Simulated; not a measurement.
# Simulated STM of Hf(0001)-c(4x2)-Mn surface alloy

Wanted: filled- and empty-state images of Hf(0001)-c(4x2)-Mn surface alloy.

Program: an electronic-structure code. Level of theory: plane-wave DFT, PBE, built-in PAW, in the first sound run; inputs show where later runs differ. Results are calculated unless marked as measured.

Report form: the programs' logs are mostly left out.

## Step 1: The starting structure

The cell holds 16 atoms: 15 Hf and 1 Mn. Its edges and angles: a = 6.400 Å, b = 5.543 Å, c = 24.894 Å, α = 90.0°, β = 90.0°, γ = 90.0°. Vacuum lies along c.

## Step 2: Relaxation

The structure is relaxed first, because levels and dipoles at a surface follow the positions of the outer atoms.

Input file input.yaml:

```yaml
crystal:
  lattice:
    - [6.4, 0.0, 0.0]
    - [0.0, 5.5425625842, 0.0]
    - [0.0, 0.0, 24.8936]
  atoms:
    - { symbol: Hf, position: [0.0, 0.33333333, 0.3414532249] }
    - { symbol: Hf, position: [0.25, 0.83333333, 0.3414532249] }
    - { symbol: Hf, position: [0.5, 0.33333333, 0.3414532249] }
    - { symbol: Hf, position: [0.75, 0.83333333, 0.3414532249] }
    - { symbol: Hf, position: [0.0, 0.0, 0.4431339782] }
    - { symbol: Hf, position: [0.25, 0.5, 0.4431339782] }
    - { symbol: Hf, position: [0.5, 0.0, 0.4431339782] }
    - { symbol: Hf, position: [0.75, 0.5, 0.4431339782] }
    - { symbol: Hf, position: [0.0, 0.33333333, 0.5448147315] }
    - { symbol: Hf, position: [0.25, 0.83333333, 0.5448147315] }
    - { symbol: Hf, position: [0.5, 0.33333333, 0.5448147315] }
    - { symbol: Hf, position: [0.75, 0.83333333, 0.5448147315] }
    - { symbol: Hf, position: [0.0, 0.0, 0.6464954848] }
    - { symbol: Hf, position: [0.25, 0.5, 0.6464954848] }
    - { symbol: Hf, position: [0.5, 0.0, 0.6464954848] }
    - { symbol: Mn, position: [0.75, 0.5, 0.6585467751], spin: 3.5 }
magnetization:
  spin_polarized: true
kpoints:
  mp_grid: { grid: [5, 5, 1] }
hamiltonian:
  xc: pbe
scf:
  occupations: { method: fermi_dirac, width: 0.1 }
  convergence: { dr2_threshold: 1.0e-08 }
efield:
  axis: 3
  dipole_correction: true
  ramp_position: 0.97
  ramp_width: 0.06
relax:
  f_tol: 0.015
  max_steps: 90
  constraints: [{ sites: [0, 1, 2, 3, 4, 5, 6, 7] }]
output:
  write_potential: true
  write_density: true
  volumetric_format: npy
```

Command:

```sh
dft run input.yaml --threads 4 --pin off --max-ram 12288MiB --backend cpu --events-out ev --progress --plain --runs-dir out
```

Elapsed: 33 min, on 4 threads of Arm Neoverse V2, shared host; peak memory 5.4 GiB.

Relaxation path:

```csv
step,energy less that of the first step (eV),largest force component (eV/Å)
1,0.0000,0.8437
2,-0.3656,0.7431
3,-0.4959,0.1873
4,-0.4821,0.1387
5,-0.5065,0.0310
6,-0.5075,0.0069
```

Relaxation step 4 was tried and not accepted.

The run keeps the 2 symmetry operations that it works with, so distortions that break them were not tested.

The atoms that moved most (Å):

```csv
atom,dx,dy,dz,length
Mn16,0.000,-0.021,-0.475,0.475
Hf12,0.000,-0.029,0.101,0.105
Hf11,0.020,0.001,0.100,0.102
Hf9,-0.020,0.001,0.100,0.102
Hf14,0.000,0.024,-0.094,0.097
Hf15,-0.020,-0.020,-0.068,0.073
Hf13,0.020,-0.020,-0.068,0.073
Hf10,0.000,0.013,0.064,0.066
```

Final coordinates:

```cif
data_structure
_symmetry_space_group_name_H-M 'P 1'
_symmetry_Int_Tables_number 1
_cell_length_a 6.4000
_cell_length_b 5.5426
_cell_length_c 24.8936
_cell_angle_alpha 90.000
_cell_angle_beta 90.000
_cell_angle_gamma 90.000
_cell_volume 883.04
loop_
_atom_site_label
_atom_site_type_symbol
_atom_site_fract_x
_atom_site_fract_y
_atom_site_fract_z
_atom_site_occupancy
Hf1 Hf 0.00000 0.33333 0.34145 1
Hf2 Hf 0.25000 0.83333 0.34145 1
Hf3 Hf 0.50000 0.33333 0.34145 1
Hf4 Hf 0.75000 0.83333 0.34145 1
Hf5 Hf 0.00000 0.00000 0.44313 1
Hf6 Hf 0.25000 0.50000 0.44313 1
Hf7 Hf 0.50000 0.00000 0.44313 1
Hf8 Hf 0.75000 0.50000 0.44313 1
Hf9 Hf 0.99688 0.33357 0.54883 1
Hf10 Hf 0.25000 0.83574 0.54740 1
Hf11 Hf 0.50312 0.33357 0.54883 1
Hf12 Hf 0.75000 0.82811 0.54886 1
Hf13 Hf 0.00310 0.99640 0.64377 1
Hf14 Hf 0.25000 0.50428 0.64273 1
Hf15 Hf 0.49690 0.99640 0.64377 1
Mn16 Mn 0.75000 0.49615 0.63948 1
```

This step gave:

- energy at zero smearing: -239710.8271 eV
- total moment: 3.611 μB
- work function, upper face: 4.104 eV
- work function, lower face: 4.380 eV
- dipole along the normal: 0.05415 e·Å
- step between the vacuum levels: -0.2762 eV

Site moment by atom:

```csv
atom,site moment (μB)
Hf1,0.01
Hf2,0.00
Hf3,0.01
Hf4,0.02
Hf5,0.01
Hf6,0.00
Hf7,0.01
Hf8,0.01
Hf9,-0.04
Hf10,0.04
Hf11,-0.04
Hf12,-0.02
Hf13,-0.05
Hf14,-0.03
Hf15,-0.05
Mn16,3.71
```

The relaxation took 6 steps and lowered the energy by 0.51 eV; the largest force on the free atoms ends at 0.0069 eV/Å.

The work function of the upper face is 4.10 eV.

## Step 3: Band densities for the images

This step: plane-wave DFT, PBE, built-in PAW; Tersoff-Hamann images.

In the Tersoff-Hamann model the current follows the density of the states between the Fermi level and the bias, at the tip's place. That density is a faint tail, so the mesh is dense, empty bands are added and converged tightly, and narrow windows give the spectrum.

Input file input.yaml:

```yaml
crystal:
  lattice:
    - [6.4, 0.0, 0.0]
    - [0.0, 5.5425625842, 0.0]
    - [0.0, 0.0, 24.8936]
  atoms:
    - { symbol: Hf, position: [0.0, 0.33333333, 0.3414532249] }
    - { symbol: Hf, position: [0.25, 0.83333333, 0.3414532249] }
    - { symbol: Hf, position: [0.5, 0.33333333, 0.3414532249] }
    - { symbol: Hf, position: [0.75, 0.83333333, 0.3414532249] }
    - { symbol: Hf, position: [0.0, 0.0, 0.4431339782] }
    - { symbol: Hf, position: [0.25, 0.5, 0.4431339782] }
    - { symbol: Hf, position: [0.5, 0.0, 0.4431339782] }
    - { symbol: Hf, position: [0.75, 0.5, 0.4431339782] }
    - { symbol: Hf, position: [-0.0031241291, 0.3335695307, 0.5488344469] }
    - { symbol: Hf, position: [0.25, 0.8357406974, 0.5473974046] }
    - { symbol: Hf, position: [0.5031241291, 0.3335695307, 0.5488344469] }
    - { symbol: Hf, position: [0.75, 0.8281122338, 0.5488593246] }
    - { symbol: Hf, position: [0.0030956189, -0.0036043934, 0.643773668] }
    - { symbol: Hf, position: [0.25, 0.504277095, 0.6427304846] }
    - { symbol: Hf, position: [0.4969043811, -0.0036043934, 0.643773668] }
    - { symbol: Mn, position: [0.75, 0.4961487864, 0.6394785479], spin: 3.5 }
magnetization:
  spin_polarized: true
kpoints:
  mp_grid: { grid: [10, 12, 1] }
hamiltonian:
  xc: pbe
scf:
  occupations: { method: fermi_dirac, width: 0.05 }
  convergence: { dr2_threshold: 1.0e-09 }
  n_extra_bands: 31
efield:
  axis: 3
  dipole_correction: true
  ramp_position: 0.97
  ramp_width: 0.06
output:
  band_densities:
    - { e_range: [-0.3, 0] }
    - { e_range: [-1.0, 0] }
    - { e_range: [-2.0, 0] }
    - { e_range: [0, 0.3] }
    - { e_range: [0, 1.0] }
    - { e_range: [0, 2.0] }
    - { e_range: [-2.0, -1.8] }
    - { e_range: [-1.8, -1.6] }
    - { e_range: [-1.6, -1.4] }
    - { e_range: [-1.4, -1.2] }
    - { e_range: [-1.2, -1.0] }
    - { e_range: [-1.0, -0.8] }
    - { e_range: [-0.8, -0.6] }
    - { e_range: [-0.6, -0.4] }
    - { e_range: [-0.4, -0.2] }
    - { e_range: [-0.2, 0.0] }
    - { e_range: [0.0, 0.2] }
    - { e_range: [0.2, 0.4] }
    - { e_range: [0.4, 0.6] }
    - { e_range: [0.6, 0.8] }
    - { e_range: [0.8, 1.0] }
    - { e_range: [1.0, 1.2] }
    - { e_range: [1.2, 1.4] }
    - { e_range: [1.4, 1.6] }
    - { e_range: [1.6, 1.8] }
    - { e_range: [1.8, 2.0] }
  band_residual_tolerance: 0.0001
  dos: { projected: true, e_range: [-5, 4] }
  write_potential: true
  write_density: true
  volumetric_format: npy
```

It took 57 min on 4 threads; peak memory 10 GiB; 3.8 h of CPU time.

This step gave:

```
energy at zero smearing        : -239710.8379 eV
total moment                   : 3.720 μB
work function, lower face      : 4.411 eV
dipole along the normal        : 0.06031 e·Å
decay constant at -0.3 V       : 1.035 Å⁻¹
decay constant at -1 V         : 1.079 Å⁻¹
decay constant at -2 V         : 1.097 Å⁻¹
decay constant at +0.3 V       : 0.9989 Å⁻¹
decay constant at +1 V         : 0.9733 Å⁻¹
decay constant at +2 V         : 0.8904 Å⁻¹
step between the vacuum levels : -0.3076 eV
```

Tip height over the top atom over a1 and a2. Constant current at the density 4.572e-03 e/Å^3, sample bias +1 V.

Ten even steps from '0' (2.12 Å) to '9' (2.69 Å):
```
66677777766678899999877
77778888777777889998877
77888888887777788888777
77888998887777777777777
77888888887766666666667
67788888887765544444556
66777777777655433333456
56666666666554321112345
55555555555543210001234
45554444555443210001234
45544444455443210011234
55555445555544322122344
55555555555554433334445
56666666666655555555555
66666666666666666666666
66666777666667777777766
66666776666677888888776
66666676666677899999877
66666776666678899999877
66667777666678899999877
```
Columns: a1 from 0 to 0.978; rows upwards: a2 from 0 to 0.95.

Tip height over the top atom over a1 and a2. Constant current at the density 8.870e-03 e/Å^3, sample bias +2 V, tip polarisation 0.4 along the up spin.

Ten even steps from '_' (2.14 Å) to '@' (2.62 Å):
```
@@%%%%%%%%%%%%%%%%%%%%@@@@@@@@@@@@@@@@@@@@@@@@
%%%%%%%%@@@@@@@@%%%%%%%%%%@@@@@@@@@@@@@@@@@@%%
%%%%%%@@@@@@@@@@@@%%%%%%%%%%%%%%%%%%%%%%%%%%%%
##%%%%@@@@@@@@@@@@%%%%######**************####
####%%%%@@@@@@@@@@%%####**++++++======++++****
**##%%%%@@@@@@@@%%%%##**++==------------====++
++**##%%%%@@@@@@%%##**++==--::::......::::--==
==**##%%%%@@@@@@%%##**++--::..________....::==
==**##%%@@@@@@@@%%##**++--::..__________..::==
++**##%%@@@@@@@@%%##**++--::..__________..::==
++**%%%%@@@@@@@@@@%%##++==::..__________..--==
**##%%@@@@@@@@@@@@%%##**++--::..____....::==++
**%%%%@@@@@@@@@@@@@@%%##++==--::....::::--==**
##%%@@@@@@@@@@@@@@@@%%##**++==----------==**##
%%%%@@@@@@@@@@@@@@@@%%%%##**++++======++**####
%%@@@@@@@@%%%%@@@@@@@@%%%%####**********####%%
@@@@@@%%%%%%%%%%%%@@@@@@%%%%%%%%######%%%%%%@@
@@@@@@%%%%%%%%%%%%%%@@@@@@@@@@@@%%%%%%@@@@@@@@
@@@@%%%%%%%%%%%%%%%%@@@@@@@@@@@@@@@@@@@@@@@@@@
@@@@%%%%%%%%%%%%%%%%@@@@@@@@@@@@@@@@@@@@@@@@@@
```
Columns: a1 from 0 to 0.978; rows upwards: a2 from 0 to 0.95.

Tip height over the top atom over a1 and a2. Constant current at the density 6.470e-04 e/Å^3, sample bias +2 V.

Values in Å, 12 rows by 16 columns, each cell a mean:
```
4.05 4.07 4.10 4.11 4.11 4.10 4.09 4.06 4.04 4.02 4.00 4.00 4.00 4.00 4.02 4.04
4.03 4.06 4.09 4.10 4.11 4.10 4.08 4.05 4.02 3.99 3.97 3.96 3.96 3.97 3.99 4.01
4.00 4.04 4.07 4.09 4.10 4.08 4.06 4.02 3.98 3.94 3.91 3.90 3.90 3.91 3.94 3.97
3.97 4.02 4.06 4.08 4.08 4.07 4.04 3.99 3.94 3.88 3.84 3.82 3.81 3.83 3.88 3.93
3.95 4.00 4.05 4.07 4.08 4.06 4.03 3.97 3.91 3.84 3.79 3.75 3.75 3.78 3.84 3.90
3.94 4.00 4.05 4.07 4.08 4.06 4.03 3.97 3.91 3.83 3.77 3.72 3.72 3.75 3.82 3.89
3.96 4.01 4.06 4.08 4.09 4.07 4.04 3.99 3.93 3.85 3.79 3.74 3.74 3.77 3.84 3.90
3.99 4.03 4.07 4.10 4.10 4.09 4.06 4.01 3.96 3.89 3.84 3.80 3.80 3.83 3.88 3.94
4.02 4.06 4.09 4.11 4.11 4.10 4.08 4.04 3.99 3.94 3.90 3.87 3.87 3.89 3.93 3.98
4.04 4.07 4.10 4.11 4.11 4.11 4.09 4.06 4.03 3.99 3.96 3.94 3.94 3.95 3.98 4.02
4.06 4.08 4.10 4.11 4.12 4.11 4.09 4.07 4.05 4.02 4.00 3.98 3.98 3.99 4.01 4.04
4.06 4.08 4.10 4.11 4.11 4.11 4.09 4.07 4.05 4.03 4.01 4.01 4.01 4.01 4.03 4.05
```
Columns: a1 from 0 to 0.978; rows upwards: a2 from 0 to 0.95.

Tip height over the top atom over a1 and a2. Constant current at the density 1.707e-04 e/Å^3, sample bias -2 V, tip polarisation 0.4 along the up spin.

Values in Å, 12 rows by 16 columns, each cell a mean:
```
3.99 4.04 4.08 4.10 4.11 4.09 4.06 4.01 3.97 3.92 3.90 3.88 3.88 3.89 3.92 3.96
4.00 4.03 4.07 4.09 4.09 4.08 4.05 4.01 3.98 3.94 3.91 3.90 3.90 3.91 3.93 3.96
4.00 4.03 4.06 4.07 4.08 4.07 4.05 4.01 3.98 3.95 3.93 3.92 3.92 3.93 3.95 3.97
4.00 4.02 4.04 4.05 4.06 4.05 4.03 4.01 3.99 3.96 3.95 3.94 3.94 3.95 3.96 3.98
4.00 4.01 4.03 4.04 4.04 4.03 4.02 4.00 3.99 3.97 3.96 3.95 3.95 3.96 3.97 3.98
3.99 4.01 4.02 4.03 4.03 4.03 4.02 4.00 3.98 3.97 3.96 3.95 3.95 3.96 3.97 3.98
3.99 4.01 4.03 4.04 4.05 4.04 4.02 4.00 3.98 3.96 3.95 3.95 3.95 3.95 3.96 3.98
4.00 4.02 4.05 4.07 4.07 4.06 4.04 4.01 3.98 3.96 3.94 3.94 3.94 3.94 3.96 3.98
4.00 4.04 4.07 4.09 4.09 4.08 4.06 4.02 3.98 3.95 3.93 3.92 3.92 3.93 3.95 3.97
4.00 4.04 4.09 4.11 4.12 4.10 4.07 4.02 3.98 3.94 3.91 3.90 3.90 3.91 3.93 3.97
4.00 4.04 4.09 4.12 4.12 4.11 4.07 4.02 3.97 3.93 3.90 3.89 3.89 3.90 3.92 3.96
3.99 4.04 4.09 4.11 4.12 4.10 4.07 4.02 3.97 3.92 3.89 3.88 3.88 3.89 3.92 3.95
```
Columns: a1 from 0 to 0.978; rows upwards: a2 from 0 to 0.95.

Density over a1 and a2. Constant height 4 Å over the top atom, sample bias +0.3 V, tip polarisation 0.4 along the up spin.

Ten even steps from '0' (0.73 × 1e-4 e/Å³) to '9' (1.16 × 1e-4 e/Å³):
```
56788999876555555655555
56789999876555455555455
56789999876554444444445
56789999876544333333344
45678888776543322222334
45567777665432211112233
34455555544322110011122
23334444333221000000112
12222222222110000000011
11111111111110000000001
11111111111100000000001
11111111111111111111111
11122222221111222222211
22223333222222333333222
33334444333333444444333
44445555444344455555444
44556666554445566665544
55566777655555566666555
55667887765555566666555
55678888766555566666555
```
Columns: a1 from 0 to 0.978; rows upwards: a2 from 0 to 0.95.

Local density of states 4 A over the top atom against energy, zero at the Fermi level; values in e/(Å³ eV):

```csv
energy (eV),mean over the cell,over Mn (atom 16),over Hf (atom 13)
-1.90,6.8e-6,8.9e-6,6.9e-6
-1.70,7.4e-6,9.6e-6,5.1e-6
-1.50,7.7e-6,9.9e-6,7.3e-6
-1.30,1.1e-5,1.3e-5,1.0e-5
-1.10,4.6e-5,3.6e-5,5.3e-5
-0.90,7.3e-5,6.3e-5,7.6e-5
-0.70,1.3e-4,1.4e-4,1.3e-4
-0.50,1.2e-4,1.0e-4,1.2e-4
-0.30,2.4e-4,1.9e-4,2.4e-4
-0.10,2.8e-4,2.2e-4,2.7e-4
0.10,3.2e-4,2.5e-4,3.4e-4
0.30,3.5e-4,2.8e-4,3.7e-4
0.50,2.9e-4,2.0e-4,3.1e-4
0.70,1.6e-4,9.6e-5,1.7e-4
0.90,1.9e-4,1.4e-4,2.1e-4
1.10,3.0e-4,2.2e-4,3.2e-4
1.30,3.3e-4,2.3e-4,3.6e-4
1.50,4.9e-4,2.3e-4,5.6e-4
1.70,3.5e-4,1.4e-4,4.4e-4
1.90,4.6e-4,1.9e-4,5.1e-4
```

The spin polarisation of the vacuum states at 4 A by energy, zero at the Fermi level:

```csv
energy (eV),mean over the cell,over Mn (atom 16),over Hf (atom 13)
-1.90,0.537,0.734,0.484
-1.70,0.556,0.670,0.369
-1.50,0.355,0.587,0.448
-1.30,0.452,0.630,0.483
-1.10,0.0452,0.424,-0.0905
-0.90,-0.112,0.183,-0.162
-0.70,0.303,0.450,0.231
-0.50,-0.235,-0.0903,-0.304
-0.30,-0.479,-0.434,-0.551
-0.10,-0.302,-0.327,-0.396
0.10,-0.219,-0.159,-0.197
0.30,-0.00226,0.00363,0.0699
0.50,0.285,0.313,0.347
0.70,0.411,0.418,0.450
0.90,0.0282,0.0331,0.0159
1.10,-0.165,-0.141,-0.200
1.30,-0.273,-0.314,-0.343
1.50,0.420,0.214,0.390
1.70,-0.191,-0.241,-0.248
1.90,0.138,-0.468,0.187
```

States from 0 to 1 eV. Planar mean of the window's density against height over the top atom:

```csv
height over the top atom (Å),planar mean of the window's density (e/Å³)
1.50,0.0259
1.75,0.0174
2.00,0.0113
2.25,0.00725
2.50,0.00457
2.75,0.00286
3.00,0.00178
3.25,0.00111
3.50,6.9e-4
3.75,4.2e-4
4.00,2.6e-4
4.25,1.6e-4
4.50,9.8e-5
4.75,6.0e-5
5.00,3.6e-5
5.25,2.2e-5
5.50,1.3e-5
5.75,8.0e-6
6.00,4.8e-6
6.25,2.9e-6
6.50,1.7e-6
6.75,1.1e-6
7.00,6.4e-7
```

Projected DOS per atom over height of the atomic layer and energy from the Fermi level. Layers: Hf4 Hf4 Hf4 Hf3Mn from below.

Values in states/eV, 22 rows by 4 columns, each cell a mean:
```
0.93 0.75 0.72 0.82
1.37 1.51 1.09 1.13
0.93 1.14 1.29 1.24
0.97 1.17 1.56 1.78
1.67 1.42 1.34 1.85
1.98 1.37 1.18 1.66
1.78 1.02 0.92 1.62
2.03 0.98 0.95 1.55
1.31 0.76 0.79 1.24
1.33 1.48 1.24 1.39
1.42 1.42 1.50 1.36
1.06 0.92 0.92 0.91
0.45 0.57 0.56 0.55
0.64 0.89 0.95 0.96
0.83 0.92 0.88 1.73
0.66 0.75 0.80 1.44
0.52 0.74 0.84 0.90
0.44 0.62 0.69 0.57
0.30 0.36 0.38 0.33
0.29 0.27 0.26 0.28
0.24 0.25 0.24 0.23
0.15 0.18 0.19 0.14
```
Columns: height of the atomic layer (Å) from 8.5 to 16.0 (not evenly spaced); rows upwards: energy from the Fermi level (eV) from -4.97 to 2.45.

Site moment by atom:

```csv
atom,site moment (μB)
Hf1,0.03
Hf2,0.01
Hf3,0.03
Hf4,0.03
Hf5,0.01
Hf6,0.00
Hf7,0.01
Hf8,0.01
Hf9,-0.04
Hf10,0.04
Hf11,-0.04
Hf12,-0.02
Hf13,-0.06
Hf14,-0.03
Hf15,-0.06
Mn16,3.73
```

Spin density in the ca plane at fractional y = 0.496, with atoms of Hf and Mn within 0.2 Å of it.

Values in e/Å³, 9 rows by 16 columns, each cell a mean:
```
0.0 0.0 0.0 0.0 0.0 0.0 0.0 0.0 0.0 0.1 0.0 0.0 0.0 0.0 0.0 0.0
0.0 0.0 0.0 0.0 0.0 0.0 0.0 0.0 0.4 1.8 0.1 0.0 0.0 0.0 0.0 0.0
0.0 0.0 0.0 0.0 0.0 0.0 0.0 0.0 0.6 2.7 0.1 0.0 0.0 0.0 0.0 0.0
0.0 0.0 0.0 0.0 0.0 0.0 0.0 0.0 0.1 0.2 0.0 0.0 0.0 0.0 0.0 0.0
0.0 0.0 0.0 0.0 0.0 0.0 0.0 0.0 0.0 0.0 0.0 0.0 0.0 0.0 0.0 0.0
0.0 0.0 0.0 0.0 0.0 0.0 0.0 0.0 0.0 0.0 0.0 0.0 0.0 0.0 0.0 0.0
0.0 0.0 0.0 0.0 0.0 0.0 0.0 0.0 0.0 0.0 0.0 0.0 0.0 0.0 0.0 0.0
0.0 0.0 0.0 0.0 0.0 0.0 0.0 0.0 0.0 0.0 0.0 0.0 0.0 0.0 0.0 0.0
0.0 0.0 0.0 0.0 0.0 0.0 0.0 0.0 0.0 0.0 0.0 0.0 0.0 0.0 0.0 0.0
```
Columns run along c (16.0 Å, from fractional 0.27 to 0.92 of the cell), rows up along a (6.4 Å). Atoms in or near the plane, at fractional coordinates: Hf at (0.44, 0.25), Hf at (0.44, 0.75), Hf at (0.64, 0.25), Mn at (0.64, 0.75).

Band density in the ca plane at fractional y = 0.496, with atoms of Hf and Mn within 0.2 Å of it.

Ten steps, logarithmic in the rise over the least value, from '0' (0.00 Å⁻³) to '9' (0.28 Å⁻³), each cell a mean:
```
34455543322333333334333333333221000000000000
34445543333333334444322334433211000000000000
34445544334444444444322367643211000000000000
34445544445544444544322489853211000000000000
34445544445544444544322489853211000000000000
34445544334444444444322367643211000000000000
34445543333333334444322334433211000000000000
34455543322333333334333333333221000000000000
34455543222333333333433333333221100000000000
34455543323333333333333333343321100000000000
34445544333443334332223454444321100000000000
34444444444544444332223455543321100000000000
34444444445545444432122445543321100000000000
34444444444544444332223455543321100000000000
34445544333443334332223454444321100000000000
34455543323333333333333333333321100000000000
34455543222333333333433333333221100000000000
```
Columns run along c (16.0 Å, from fractional 0.27 to 0.92 of the cell), rows up along a (6.4 Å). Atoms in or near the plane, at fractional coordinates: Hf at (0.44, 0.25), Hf at (0.44, 0.75), Hf at (0.64, 0.25), Mn at (0.64, 0.75).

[end of part 1 of 2]

[Logs are printed without paths, hosts, clocks, repeated set-up lines and the standing remarks that a program may print on its own settings, such as how far it seeks lower states.]

[Hosts, paths, dates, database ids (printed as entryN), source tags and the programs' standing remarks are cut or masked in the printed files.]
